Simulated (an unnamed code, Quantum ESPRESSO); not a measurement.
# 1T-TaSSe, 1 layer: response to a perpendicular field, part 6 of 6

How does 1T-TaSSe, 1 layer respond to a gate-like field without added charge?

Quantum ESPRESSO 7.5; plane-wave DFT, PBE, GBRV ultrasoft pseudopotentials; geometry and cross-check by the unnamed code with PAW datasets.

So far. Step 14 (Density by pp.x): The density integrates to 25.000 electrons, as the 25 of the input ask. Step 19 (Cross-check with the unnamed code: field 0.1 V/Å): At 0.1 V/Å the unnamed code's dipole is 0.0064 e Å against 0.0065 from pw.x.

### Step 22. Self-consistent run, with smearing = mv, degauss = 0.002, mixing_mode = local-TF and mixing_beta = 0.1 and more

How much does a setting matter? One run is repeated with a change.

Level of this step: plane-wave DFT, PBE, GBRV ultrasoft pseudopotentials (Quantum ESPRESSO 7.5).

Input file f1.w0.in:

```
&control
  prefix = 'f1.w0'
  outdir = './out'
  pseudo_dir = './pseudo'
  calculation = 'scf'
  tprnfor = .true.
  tefield = .true.
  dipfield = .true.
/
&system
  ibrav = 0
  nat = 3
  ntyp = 3
  ecutwfc = 40
  ecutrho = 200
  occupations = 'smearing'
  smearing = 'mv'
  degauss = 0.002
  edir = 3
  emaxpos = 0.97
  eopreg = 0.04
  eamp = 0.00194469
/
&electrons
  conv_thr = 1e-09
  mixing_beta = 0.1
  electron_maxstep = 100
  mixing_mode = 'local-TF'
/
ATOMIC_SPECIES
  Se  78.9710  se_pbe_v1.uspp.F.UPF
  Ta  180.9479  ta_pbe_v1.uspp.F.UPF
  S   32.0600  s_pbe_v1.4.uspp.F.UPF
CELL_PARAMETERS angstrom
  3.44261524062094 0.00000000000000 0.00000000000000
  -1.72130762031047 2.98139225383321 -0.00000000000000
  0.00000000000000 -0.00000000000000 20.62453841440000
ATOMIC_POSITIONS crystal
  Se  0.666666666667 0.333333333333 0.423085762222
  Ta  -0.000000000000 -0.000000000000 0.505136831914
  S   0.333333333333 0.666666666667 0.577144980564
K_POINTS automatic
  12 12 1 0 0 0
```

Started as:

```console
$ OMP_NUM_THREADS=1 mpirun -n 4 pw.x -nk 4 -in f1.w0.in > f1.w0.out
```

The program printed:

```text
[banner, memory and clock lines left out]
Program PWSCF v.7.5 starts
[citation notice left out]

[...]
bravais-lattice index     =            0
     lattice parameter (alat)  =       6.5056  a.u.
     unit-cell volume          =    1428.5270 (a.u.)^3
     number of atoms/cell      =            3
     number of atomic types    =            3
     number of electrons       =        25.00
     number of Kohn-Sham states=           17
     kinetic-energy cutoff     =      40.0000  Ry
     charge density cutoff     =     200.0000  Ry
     scf convergence threshold =      1.0E-09
     mixing beta               =       0.1000
     number of iterations used =            8  local-TF  mixing
     Exchange-correlation=  SLA  PW   PBX  PBC
                           (   1   4   3   4   0   0   0)

[...]
PseudoPot. # 1 for Se read from file:
     ./pseudo/se_pbe_v1.uspp.F.UPF
     Pseudo is Ultrasoft + core correction, Zval =  6.0
     Generated by new atomic code, or converted to UPF format
     Using radial grid of  877 points,  6 beta functions with:
                l(1) =   0
                l(2) =   0
                l(3) =   1
                l(4) =   1
                l(5) =   2
                l(6) =   2
     Q(r) pseudized with  8 coefficients,  rinner =    1.300   1.300   1.300
                                                       1.300   1.300

     PseudoPot. # 2 for Ta read from file:
     ./pseudo/ta_pbe_v1.uspp.F.UPF
     Pseudo is Ultrasoft + core correction, Zval = 13.0
     Generated by new atomic code, or converted to UPF format
     Using radial grid of  921 points,  7 beta functions with:
                l(1) =   0
                l(2) =   0
                l(3) =   1
                l(4) =   1
                l(5) =   2
                l(6) =   2
                l(7) =   3
     Q(r) pseudized with  6 coefficients,  rinner =    1.300   1.300   1.300
                                                       1.300   1.300   1.300
                                                       1.300

     PseudoPot. # 3 for S  read from file:
     ./pseudo/s_pbe_v1.4.uspp.F.UPF
     Pseudo is Ultrasoft + core correction, Zval =  6.0
     Generated by new atomic code, or converted to UPF format
     Using radial grid of  907 points,  6 beta functions with:
                l(1) =   0
                l(2) =   0
                l(3) =   1
                l(4) =   1
                l(5) =   2
                l(6) =   2
     Q(r) pseudized with  8 coefficients,  rinner =    1.300   1.300   1.300
                                                       1.300   1.300

     atomic species   valence    mass     pseudopotential
     Se                6.00    78.97100     Se( 1.00)
     Ta               13.00   180.94790     Ta( 1.00)
     S                 6.00    32.06000     S ( 1.00)

     No symmetry found

[...]
number of k points=    74  Marzari-Vanderbilt smearing, width (Ry)=  0.0020
[...]
Dense  grid:    68341 G-vectors     FFT dimensions: (  30,  30, 180)

     Smooth grid:    48751 G-vectors     FFT dimensions: (  27,  27, 160)

     Initial potential from superposition of free atoms

     starting charge      24.9988, renormalised to      25.0000

     negative rho (up, down):  9.292E-02 0.000E+00

     Adding external electric field

     Computed dipole along edir(3) :
        Dipole               -0.0000 Ry au,         -0.0000 Debye
        Dipole field         -0.0000 Ry au,

        E field amplitude [Ha a.u.]:  1.9447E-03
        Potential amp.        0.1455 Ry
        Total length         37.4157 bohr

     Starting wfcs are   21 randomized atomic wfcs

     Self-consistent Calculation

     iteration #  1     ecut=    40.00 Ry     beta= 0.10
     Davidson diagonalization with overlap
     ethr =  1.00E-02,  avg # of iterations =  3.1

     Threshold (ethr) on eigenvalues was too large:
     Diagonalizing with lowered threshold

     Davidson diagonalization with overlap
     ethr =  4.56E-04,  avg # of iterations =  2.3

     negative rho (up, down):  9.287E-02 0.000E+00

     Adding external electric field

     Computed dipole along edir(3) :
        Dipole                0.0004 Ry au,          0.0010 Debye
        Dipole field          0.0000 Ry au,

        E field amplitude [Ha a.u.]:  1.9447E-03
        Potential amp.        0.1453 Ry
        Total length         37.4157 bohr

     total energy              =    -209.80740955 Ry
     estimated scf accuracy    <       0.11926752 Ry

     iteration #  2     ecut=    40.00 Ry     beta= 0.10
[...]
negative rho (up, down):  9.345E-02 0.000E+00

[...]
Dipole                0.0033 Ry au,          0.0084 Debye
[...]
E field amplitude [Ha a.u.]:  1.9447E-03
[...]
total energy              =    -209.77490025 Ry
     estimated scf accuracy    <       0.09955355 Ry

     iteration #  3     ecut=    40.00 Ry     beta= 0.10
[...]
negative rho (up, down):  9.397E-02 0.000E+00

[...]
Dipole                0.0040 Ry au,          0.0101 Debye
[...]
E field amplitude [Ha a.u.]:  1.9447E-03
[...]
total energy              =    -209.78277191 Ry
     estimated scf accuracy    <       0.01662735 Ry

     iteration #  4     ecut=    40.00 Ry     beta= 0.10
[...]
negative rho (up, down):  9.605E-02 0.000E+00

[...]
Dipole                0.0061 Ry au,          0.0155 Debye
[...]
E field amplitude [Ha a.u.]:  1.9447E-03
[...]
total energy              =    -209.78029168 Ry
     estimated scf accuracy    <       0.01232037 Ry

     iteration #  5     ecut=    40.00 Ry     beta= 0.10
[...]
negative rho (up, down):  9.669E-02 0.000E+00

[...]
Dipole                0.0073 Ry au,          0.0187 Debye
[...]
E field amplitude [Ha a.u.]:  1.9447E-03
[...]
total energy              =    -209.78056770 Ry
     estimated scf accuracy    <       0.00263457 Ry

     iteration #  6     ecut=    40.00 Ry     beta= 0.10
[...]
negative rho (up, down):  9.654E-02 0.000E+00

[...]
Dipole                0.0118 Ry au,          0.0300 Debye
[...]
E field amplitude [Ha a.u.]:  1.9447E-03
[...]
total energy              =    -209.78040515 Ry
     estimated scf accuracy    <       0.00150133 Ry

[...]
iteration # 26     ecut=    40.00 Ry     beta= 0.10
[...]
negative rho (up, down):  9.712E-02 0.000E+00

[...]
Dipole                0.0112 Ry au,          0.0286 Debye
[...]
E field amplitude [Ha a.u.]:  1.9447E-03
[...]
total energy              =    -209.78045576 Ry
     estimated scf accuracy    <          2.5E-09 Ry

     iteration # 27     ecut=    40.00 Ry     beta= 0.10
[...]
negative rho (up, down):  9.712E-02 0.000E+00

[...]
Dipole                0.0113 Ry au,          0.0286 Debye
[...]
E field amplitude [Ha a.u.]:  1.9447E-03
[...]
total energy              =    -209.78045576 Ry
     estimated scf accuracy    <          1.8E-09 Ry

     iteration # 28     ecut=    40.00 Ry     beta= 0.10
[...]
negative rho (up, down):  9.712E-02 0.000E+00

[...]
Dipole                0.0113 Ry au,          0.0286 Debye
[...]
E field amplitude [Ha a.u.]:  1.9447E-03
[...]
total energy              =    -209.78045577 Ry
     estimated scf accuracy    <          1.6E-09 Ry

     iteration # 29     ecut=    40.00 Ry     beta= 0.10
[...]
negative rho (up, down):  9.712E-02 0.000E+00

[...]
Dipole                0.0113 Ry au,          0.0288 Debye
[...]
E field amplitude [Ha a.u.]:  1.9447E-03
[...]
End of self-consistent calculation

          k = 0.0000 0.0000 0.0000 (  6211 PWs)   bands (ev):

   -69.3453 -35.7559 -35.7559 -35.7429 -15.0469 -13.7649  -6.4621  -4.0095
    -4.0095  -2.9907  -0.7808  -0.7808  -0.2745  -0.2745  -0.0475   3.5336
     3.5338

          k = 0.0000 0.0962 0.0000 (  6163 PWs)   bands (ev):

   -69.3447 -35.7700 -35.7591 -35.7399 -14.9531 -13.7448  -6.3465  -4.3438
    -3.9671  -2.7270  -1.6705  -1.2479  -0.2444   0.2086   0.3291   3.0952
     3.4293

[...]
the Fermi energy is    -0.3568 ev

!    total energy              =    -209.78045578 Ry
     estimated scf accuracy    <          8.8E-10 Ry
     smearing contrib. (-TS)   =      -0.00002916 Ry
     internal energy E=F+TS    =    -209.78042663 Ry

     The total energy is F=E-TS. E is the sum of the following terms:
     one-electron contribution =    -906.55076660 Ry
     hartree contribution      =     452.91122802 Ry
     xc contribution           =     -80.38522482 Ry
     ewald contribution        =     324.24437976 Ry
     electric field correction =      -0.00004298 Ry

     convergence has been achieved in  29 iterations

     negative rho (up, down):  9.712E-02 0.000E+00

     Forces acting on atoms (cartesian axes, Ry/au):

     atom    1 type  1   force =    -0.00000001   -0.00000002    0.00019051
     atom    2 type  2   force =     0.00000001    0.00000006   -0.00016589
     atom    3 type  3   force =     0.00000000   -0.00000004   -0.00002462

     Total force =     0.000254     Total SCF correction =     0.000078
     SCF correction compared to forces is large: reduce conv_thr to get better values

[...]
```

Beside the run it was changed from:

```
                     quantity   this run  unchanged run  difference
dipole along the normal (e·Å)   0.005996       0.006475     -4.8e-4
             free energy (eV)  -2854.209      -2854.217      0.0090
               SCF iterations         29              9
```

The free energy moves by +3 meV an atom.

This run starts from superposed atoms, the unchanged one from a saved density, so their iteration counts don't compare.

The free energy holds the smearing's entropy term, so it moves with degauss by construction.

The physical values in this table move by up to 7.4 %.

### Step 23. Self-consistent run, with nbnd = 4

One more run, with a changed input.

Input file f1.bad.in:

```
&control
  prefix = 'f1.bad'
  outdir = './out'
  pseudo_dir = './pseudo'
  calculation = 'scf'
  tprnfor = .true.
  tefield = .true.
  dipfield = .true.
/
&system
  ibrav = 0
  nat = 3
  ntyp = 3
  ecutwfc = 40
  ecutrho = 200
  occupations = 'smearing'
  smearing = 'fd'
  degauss = 0.004
  edir = 3
  emaxpos = 0.97
  eopreg = 0.04
  eamp = 0.00194469
  nbnd = 4
/
&electrons
  conv_thr = 1e-09
  mixing_beta = 0.4
  electron_maxstep = 60
  mixing_mode = 'plain'
/
ATOMIC_SPECIES
  Se  78.9710  se_pbe_v1.uspp.F.UPF
  Ta  180.9479  ta_pbe_v1.uspp.F.UPF
  S   32.0600  s_pbe_v1.4.uspp.F.UPF
CELL_PARAMETERS angstrom
  3.44261524062094 0.00000000000000 0.00000000000000
  -1.72130762031047 2.98139225383321 -0.00000000000000
  0.00000000000000 -0.00000000000000 20.62453841440000
ATOMIC_POSITIONS crystal
  Se  0.666666666667 0.333333333333 0.423085762222
  Ta  -0.000000000000 -0.000000000000 0.505136831914
  S   0.333333333333 0.666666666667 0.577144980564
K_POINTS automatic
  12 12 1 0 0 0
```

Started as:

```console
$ OMP_NUM_THREADS=1 mpirun -n 4 pw.x -nk 4 -in f1.bad.in > f1.bad.out
```

The program printed:

```text
[banner, memory and clock lines left out]
Program PWSCF v.7.5 starts

          URL

     Presently no symmetry can be used with electric field

 %%%%%%%%%%%%%%%%%%%%%%%%%%%%%%%%%%%%%%%%%%%%%%%%%%%%%%%%%%%%%%%%%%%%%%%%%%%%%%
     Error in routine setup (1):
     too few bands
 %%%%%%%%%%%%%%%%%%%%%%%%%%%%%%%%%%%%%%%%%%%%%%%%%%%%%%%%%%%%%%%%%%%%%%%%%%%%%%

     stopping ...
[the rest left out]
```

The input was rejected at the start.

The fault put into the input: too few bands (system.nbnd = 4).

The message: “setup (1): too few bands”. nbnd must at least hold the electrons; leave it out or raise it.

### Step 24. The arithmetic

α = Δp/E = (0.00647 − (-0.02315)) e Å / 0.1 V/Å = 0.2963 e Å²/V; times e/(4πε₀) = 14.40 V Å this is 4.266 Å³. With A = 10.264 Å², 4πα/A = 5.223 Å.

### Step 25. What came out

* polarisability along the normal, a cell: 4.27 Å³
* sheet polarisability 4πα/A: 5.22 Å
* dipole without a field: -0.0232 e·Å

The sheet answers a field with a polarisability of 4.27 Å³ a cell, or 4πα/A = 5.22 Å (PBE, GBRV ultrasoft). In pw.x the dipole follows the field linearly over the range tried. A perfect conductor 5.22 Å thick would screen alike; the outer atoms lie 3.18 Å apart. At 0.1 V/Å the sheet takes 0.522 eV off the potential drop. Quantum ESPRESSO and the unnamed code give 4.266 and 4.254 Å³ for the polarisability (pw.x from 0 and 0.1 V/Å, the unnamed code from ±0.1 V/Å), which agree. The ions stay at their zero-field places, so this is the electrons' response alone. Without a field the sheet has no gap. Spin-orbit coupling is left out; depending on the atoms that carry the levels of interest, it can split and shift them by tenths of an eV to an eV or more. The runs have no spin polarisation although the electron count is odd.

[Logs are printed without paths, hosts, clocks, repeated set-up lines and the standing remarks that a program may print on its own settings, such as how far it seeks lower states.]

[Hosts, paths, dates, database ids (printed as entryN), source tags and the programs' standing remarks are cut or masked in the printed files.]

[Maps of the electrostatic potential energy from the unnamed code leave out the sawtooth potential of an applied field or a dipole correction, so their vacuum need not be flat; planar profiles and work functions include it.]
